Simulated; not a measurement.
# Scatterers in a linear Cu chain, part 2 of 6

Which defect blocks the current most, and in which spin?

DFT LDA, plane waves, PAW; relaxation of a chain's period (the session's first sound run).

So far. Step 2 (The relaxed wire): The cell's length comes to 2.215 Å with no moment.

### Step 3. Bands of the perfect wire

This step: DFT LDA, plane waves, PAW; channels and complex bands of a perfect chain.

At the relaxed period the Bloch states of the perfect chain are found at each energy: those that move forward count the open channels, and those that decay describe how a disturbance dies away inside the wire itself. An energy step of 0.035 eV is under the 0.039 eV that the program asks for its thermal average at 300 K.

File input.yaml:

```yaml
crystal:
  lattice:
    - [7.5, 0.0, 0.0]
    - [0.0, 7.5, 0.0]
    - [0.0, 0.0, 2.214808391]
  atoms:
    - { symbol: Cu, position: [0.5, 0.5, 0.0] }
kpoints:
  mp_grid: { grid: [1, 1, 37] }
scf:
  occupations: { method: fermi_dirac, width: 0.05 }
hamiltonian:
  xc: lda
output:
  transmission:
    e_range: [-2, 2]
    de: 0.035
    kmesh: [1, 1]
    reduced_basis: true
    leads: [[0, 0]]
```

Launch:

```sh
dft run input.yaml --threads 4 --pin off --max-ram 8192MiB --backend cpu --events-out ev --progress --plain --runs-dir out
```

Numbers of over 12 decimals in the logs are rounded to 6 here.

The log of the run:

```text
[...]
Crystal: 1 atoms, lattice volume = 124.583 Å³
Basis set: ecut = 420 eV, 2463 PW (Γ)
Bands: 14, of which v1, the nominal top of the filled ones, is band 10 counted from 1 (9 counted from 0)
Symmetry: 16 space group operations
[...]
k-points: 19 of 37
[...]
SCF iter   1: F=—  HF=-6553.120116 eV  |F-HF|=—  |Δ(HF+E_count)|=         —  Δρ=5.96e-3  dr2=1.94e-2  ethr=1.77e-3  ⟨swp⟩=5.3  Hψ=1531  notcnv=0
[...]
SCF iter   7: F=-6553.120402 eV  HF=-6553.120402 eV  |F-HF|=1.81e-8  |Δ(HF+E_count)|=   9.62e-8  Δρ=6.01e-6  dr2=2.96e-8  ethr=5.26e-10  ⟨swp⟩=2.5  Hψ=748  notcnv=0
SCF 1 converged in 7 iterations: F = -6553.120402 eV  dr2 = 2.96e-8
[...]
transmission: 3 of 18 steps passed
transmission: 6 of 18 steps passed
[...]
transmission: 18 of 18 steps passed
SCF converged after 7 iterations
Free energy (F): -6553.120402 eV
[...]
Internal energy: -6553.104899 eV  (E = F + TS)
E sigma→0 (E₀):  -6553.112650 eV
Entropy (-TS):   -0.015503 eV (-15.503 meV/atom)
Fermi energy:    -3.533697 eV
[...]
--- Band table (eV; the first three rows and the last of 19) ---
  k-point 0: bands = [... 6 lower, -4.5334, -4.5309, -3.6035, -3.6035, -0.4683, -0.4683, 1.4891, 2.7498]
  k-point 1: bands = [... 6 lower, -4.5301, -4.5277, -3.6268, -3.6268, -0.4327, -0.4327, 1.5105, 2.7715]
  k-point 2: bands = [... 6 lower, -4.5204, -4.5180, -3.6938, -3.6938, -0.3283, -0.3283, 1.5747, 2.8367]
  k-point 18: bands = [... 6 lower, -4.0815, -4.0810, -3.6692, 0.7344, 4.0894, 6.8711, 6.8711, 8.5888]
--- Transmission ---
  basis      : 497 plane waves across, 3 finite elements along
  points     : 1, standing for a mesh of 1 x 1
  filling    : by the input's occupations and mesh, since the crystals that have channels conduct as metals do. If one of these is a semiconductor, that mesh has misplaced its level
  energies   : 115 from -2.000000 to 1.990000 eV about the Fermi level, 0.035000 eV apart; the leads are filled to 0.000000 eV, and channels, transmission and decay are at -0.005000 eV
  crystal 0  : Cu1, at the sites [0, 0], period 2.2148 Å: whole cells are its period
    offset         : up to 0.0000 Å between an atom of the period and one for which it stands
    filled         : 42.5 meV over the level at which it is neutral
    channels       : 1.000000e0 a spin
    conductance    : 1.5593e14 S/m² at 300 K; may be off by some 0.0 % by where its bands' edges are placed, 36.7 % from the distance to neutral
```

The job ended after 4 s (4 threads of Intel Xeon 6975P-C (Granite Rapids), shared host; peak memory 0.45 GiB).

The column dr2 measures how far the density is from self-consistency, as an energy; F and HF (Harris–Foulkes) agree once it is small.

Numbers from this step:

| Property | Result |
| --- | --- |
| energy at zero smearing | -6553.1127 eV |
| channels at the energy nearest the Fermi level, one spin | 1 |
| conductance of the lead as this run defines it | 1.132 G₀ |
| band gap | 0 eV |

Open channels of the lead, one spin against energy, zero at the Fermi level:

energy (eV), open channels of the lead, one spin and a bar from the least value:
```
   -2.000       3.00 ############
   -1.790       3.00 ############
   -1.615       3.00 ############
   -1.405       3.00 ############
   -1.195       4.00 ##################
   -0.985       6.00 ##############################
   -0.810       6.00 ##############################
   -0.600       6.00 ##############################
   -0.390       4.00 ##################
   -0.215       4.00 ##################
   -0.005       1.00 
    0.205       1.00 
    0.415       1.00 
    0.590       1.00 
    0.800       1.00 
    1.010       1.00 
    1.185       1.00 
    1.395       1.00 
    1.605       1.00 
    1.815       1.00
```

The slowest values at each energy, most degenerate partners merged, listed up to 1.5 1/Å. Im kz of the slowest decaying states against energy, zero at the Fermi level:

```
energy (eV)  decay 1 (Å⁻¹)  decay 2 (Å⁻¹)  decay 3 (Å⁻¹)  decay 4 (Å⁻¹)
     -2.000          0.610           1.06           1.07           1.37
     -1.790          0.523          0.978          0.985           1.35
     -1.615          0.434          0.891          0.898           1.33
     -1.405          0.289          0.757          0.762           1.32
     -1.195          0.555          0.560           1.30           1.32
     -0.985           1.28           1.29           1.44              -
     -0.810           1.27           1.27           1.42              -
     -0.600           1.25           1.25           1.40              -
     -0.390          0.507          0.507           1.23           1.23
     -0.215          0.704          0.704           1.21           1.22
     -0.005          0.125          0.226          0.859          0.859
      0.205          0.245          0.367          0.973          0.974
      0.415          0.309          0.464           1.06           1.06
      0.590          0.345          0.529           1.11           1.13
      0.800          0.374          0.594           1.08           1.15
      1.010          0.391          0.650           1.06           1.13
      1.185          0.399          0.691           1.03           1.12
      1.395          0.401          0.735           1.00           1.11
      1.605          0.396          0.775          0.974           1.10
      1.815          0.383          0.811          0.943           1.09
```

By hand: the program gives 1.5593 × 10^14 S/m² over the cell's cross-section of 56.25 Å² = 5.625 × 10^-19 m², so one cell conducts 8.771 × 10^-5 S. Divided by G0 = 2e²/h = 7.748 × 10^-5 S this is 1.13 G0, a resistance of 11.4 kΩ.

At the computed energy nearest the Fermi level there are 1 channel a spin, and the thermal average gives 1.13 G₀.

### Step 4. Relaxation of the scattering region, 13 atoms, spin none

This step: DFT LDA, plane waves, PAW; relaxation of a junction in a chain, ends held.

System of this step: linear Cu chain, one Cu replaced by Te. The cell holds 13 atoms: 12 Cu and 1 Te. Cell: a = 7.500 Å, b = 7.500 Å, c = 28.901 Å, α = 90.0°, β = 90.0°, γ = 90.0°. Regions: held atoms, 7 atoms (7 Cu); free atoms, 6 atoms (5 Cu and 1 Te). Vacuum lies along a and b. The structure's axis is c.

6 atoms at the defect are free to relax, while 7 stay where the perfect chain has them, so that the ends still repeat as a lead.

File input.yaml:

```yaml
crystal:
  lattice:
    - [7.5, 0.0, 0.0]
    - [0.0, 7.5, 0.0]
    - [0.0, 0.0, 28.9005090836]
  atoms:
    - { symbol: Cu, position: [0.5, 0.5, 0.0] }
    - { symbol: Cu, position: [0.5, 0.5, 0.076635619] }
    - { symbol: Cu, position: [0.5, 0.5, 0.153271237] }
    - { symbol: Cu, position: [0.5, 0.5, 0.229906856] }
    - { symbol: Cu, position: [0.5, 0.5, 0.306542474] }
    - { symbol: Cu, position: [0.5, 0.5, 0.383178093] }
    - { symbol: Te, position: [0.5, 0.5, 0.461682191] }
    - { symbol: Cu, position: [0.5, 0.5, 0.540186288] }
    - { symbol: Cu, position: [0.5, 0.5, 0.616821907] }
    - { symbol: Cu, position: [0.5, 0.5, 0.693457526] }
    - { symbol: Cu, position: [0.5, 0.5, 0.770093144] }
    - { symbol: Cu, position: [0.5, 0.5, 0.846728763] }
    - { symbol: Cu, position: [0.5, 0.5, 0.923364381] }
kpoints:
  mp_grid: { grid: [1, 1, 3] }
scf:
  occupations: { method: fermi_dirac, width: 0.05 }
hamiltonian:
  xc: lda
relax:
  constraints: [{ sites: [0, 1, 2, 3, 10, 11, 12] }]
  f_tol: 0.03
  max_steps: 40
```

The log of the run:

```text
Warning: crystal.symmetry: narrowed to the stabiliser of the relax constraints — unitary ops 16 → 8; lowered at sites 3, 9 (the operations that carried what is held of a site onto what its image site leaves free; the constrained walk keeps no symmetry that its constraints do not admit)
[...]
Crystal: 13 atoms, lattice volume = 1625.654 Å³
Basis set: ecut = 420 eV, 31777 PW (Γ)
Bands: 147, of which v1, the nominal top of the filled ones, is band 122 counted from 1 (121 counted from 0)
Symmetry: 8 space group operations
k-points: 2 of 3 (time reversal used)
[...]
SCF iter   1: F=—  HF=-85464.448239 eV  |F-HF|=—  |Δ(HF+E_count)|=         —  Δρ=1.30e-2  dr2=9.20e0  ethr=1.77e-3  ⟨swp⟩=7.0  Hψ=1242  notcnv=0  defer=19
[...]
SCF iter  14: F=-85464.292437 eV  HF=-85464.292439 eV  |F-HF|=1.82e-6  |Δ(HF+E_count)|=   2.56e-6  Δρ=1.55e-5  dr2=4.20e-6  ethr=9.22e-9  ⟨swp⟩=3.0  Hψ=686  notcnv=0
smearing: bands 121 to 122 share 2.403 electrons (they would hold 2.000 with every lower band full and every higher one empty; bands counted from 0; each is filled to between 0.5838 and 0.6347 of a full level; at each k-point the levels lie within 8.1e-11 eV, against a smearing width of 0.0500 eV). The entropy term TS of this state is 0.2220 eV
SCF 1 converged in 14 iterations: F = -85464.292437 eV  dr2 = 4.20e-6
[...]
relax step   1: F+E_penalty+E_count = -85464.29243689 eV  Δ(F+E_penalty+E_count) = +0.000e0 eV  max|allowed force component| = 6.376e-1 eV/Å  Δτ_max = 0.0000 Å  (14 SCF iters, dr2 threshold 2.25e-5 eV, accepted)
[...]
SCF iter  10: F=-85464.315754 eV  HF=-85464.315776 eV  |F-HF|=2.19e-5  |Δ(HF+E_count)|=   3.26e-7  Δρ=3.19e-5  dr2=2.44e-5  ethr=1.04e-8  ⟨swp⟩=3.0  Hψ=688  notcnv=0
[...]
SCF 2 converged in 10 iterations: F = -85464.315754 eV  dr2 = 2.44e-5
[...]
relax step   2: F+E_penalty+E_count = -85464.31575378 eV  Δ(F+E_penalty+E_count) = -2.332e-2 eV  max|allowed force component| = 2.148e-1 eV/Å  Δτ_max = 0.0352 Å  (10 SCF iters, dr2 threshold 2.54e-5 eV, accepted)
SCF iter   1: F=—  HF=-85464.319994 eV  |F-HF|=—  |Δ(HF+E_count)|=         —  Δρ=3.79e-4  dr2=1.77e-3  ethr=6.26e-6  ⟨swp⟩=4.0  Hψ=572  notcnv=0  defer=30
[...]
SCF iter  10: F=-85464.318745 eV  HF=-85464.318747 eV  |F-HF|=1.23e-6  |Δ(HF+E_count)|=   3.50e-7  Δρ=8.51e-6  dr2=1.72e-6  ethr=1.18e-9  ⟨swp⟩=3.5  Hψ=700  notcnv=0
[...]
SCF 3 converged in 10 iterations: F = -85464.318745 eV  dr2 = 1.72e-6
relax step   3: F+E_penalty+E_count = -85464.31874537 eV  Δ(F+E_penalty+E_count) = -2.992e-3 eV  max|allowed force component| = 1.527e-2 eV/Å  Δτ_max = 0.0175 Å  (10 SCF iters, dr2 threshold 2.88e-6 eV, accepted)
[...]
SCF iter   5: F=-85464.318747 eV  HF=-85464.318747 eV  |F-HF|=3.52e-8  |Δ(HF+E_count)|=   8.11e-9  Δρ=1.39e-6  dr2=4.34e-8  ethr=4.10e-11  ⟨swp⟩=3.0  Hψ=898  notcnv=0
[...]
SCF 4 converged in 5 iterations: F = -85464.318747 eV  dr2 = 4.34e-8
relax step   4: F+E_penalty+E_count = -85464.31874689 eV  Δ(F+E_penalty+E_count) = -1.516e-6 eV  max|allowed force component| = 1.522e-2 eV/Å  Δτ_max = 0.0000 Å  (5 SCF iters, accepted)
SCF converged after 5 iterations
Free energy (F): -85464.318747 eV
[...]
Internal energy: -85464.097614 eV  (E = F + TS)
E sigma→0 (E₀):  -85464.208181 eV
Entropy (-TS):   -0.221132 eV (-17.010 meV/atom)
Fermi energy:    -3.452703 eV
[...]
--- Forces (eV/Å), atoms counted from 1 ---
  atom   1  Cu     0.00000000     0.00000000     0.08774009
  atom   2  Cu    -0.00000000     0.00000000    -0.09315447
  atom   3  Cu     0.00000000     0.00000000     0.08738962
  atom   4  Cu     0.00000000     0.00000000    -0.16831637
  atom   5  Cu     0.00000000     0.00000000     0.01306679
  atom   6  Cu     0.00000000     0.00000000    -0.01235967
  atom   7  Te    -0.00000000     0.00000000    -0.00000117
  atom   8  Cu     0.00000000     0.00000000     0.01353200
  atom   9  Cu     0.00000000     0.00000000    -0.01521935
  atom  10  Cu    -0.00000000     0.00000000     0.01331651
  atom  11  Cu    -0.00000000     0.00000000     0.06394497
  atom  12  Cu     0.00000000     0.00000000     0.09834902
  atom  13  Cu     0.00000000     0.00000000    -0.08826839
  max |Σ_I F_I| component: 1.96e-5 eV/Å
--- Relaxed structure (4 steps of the walk, 4 accepted, 0 SCFs on fresh bases) ---
  F+E_penalty+E_count = -85464.31874689 eV   max|allowed force component| = 1.522e-2 eV/Å
  atoms:
    - { symbol: Cu, position: [0.5, 0.5, 1.923077108881075e-10] }
    - { symbol: Cu, position: [0.5, 0.5, 0.076636] }
    - { symbol: Cu, position: [0.5, 0.5, 0.153271] }
    - { symbol: Cu, position: [0.5, 0.5, 0.229907] }
    - { symbol: Cu, position: [0.5, 0.5, 0.306125] }
    - { symbol: Cu, position: [0.5, 0.5, 0.382064] }
    - { symbol: Te, position: [0.5, 0.5, 0.462037] }
    - { symbol: Cu, position: [0.5, 0.5, 0.542012] }
    - { symbol: Cu, position: [0.5, 0.5, 0.617950] }
    - { symbol: Cu, position: [0.5, 0.5, 0.694184] }
    - { symbol: Cu, position: [0.5, 0.5, 0.770093] }
    - { symbol: Cu, position: [0.5, 0.5, 0.846729] }
    - { symbol: Cu, position: [0.5, 0.5, 0.923364] }
```

The job ended after 21 s (4 threads; peak memory 2.1 GiB).

Relaxation path:

```
step  energy less that of the first step (eV)  largest force component (eV/Å)
   1                                   0.0000                          0.6376
   2                                  -0.0233                          0.2148
   3                                  -0.0263                          0.0153
   4                                  -0.0263                          0.0152
```

The atoms that moved most (Å):

```
atom     dx     dy      dz  length
 Cu8  0.000  0.000   0.053   0.053
 Cu9  0.000  0.000   0.033   0.033
 Cu6  0.000  0.000  -0.032   0.032
Cu10  0.000  0.000   0.021   0.021
 Cu5  0.000  0.000  -0.012   0.012
 Te7  0.000  0.000   0.010   0.010
```

This step gave:

* energy at zero smearing: -85464.2082 eV

The largest force component on a free atom ends at 0.015 eV/Å, under the limit of 0.03. Te ends nearest to Cu at 2.31 Å and Cu at 2.31 Å.

[end of part 2 of 6]

[Logs are printed without paths, hosts, clocks, repeated set-up lines and the standing remarks that a program may print on its own settings, such as how far it seeks lower states.]

[Hosts, paths, dates, database ids (printed as entryN), source tags and the programs' standing remarks are cut or masked in the printed files.]
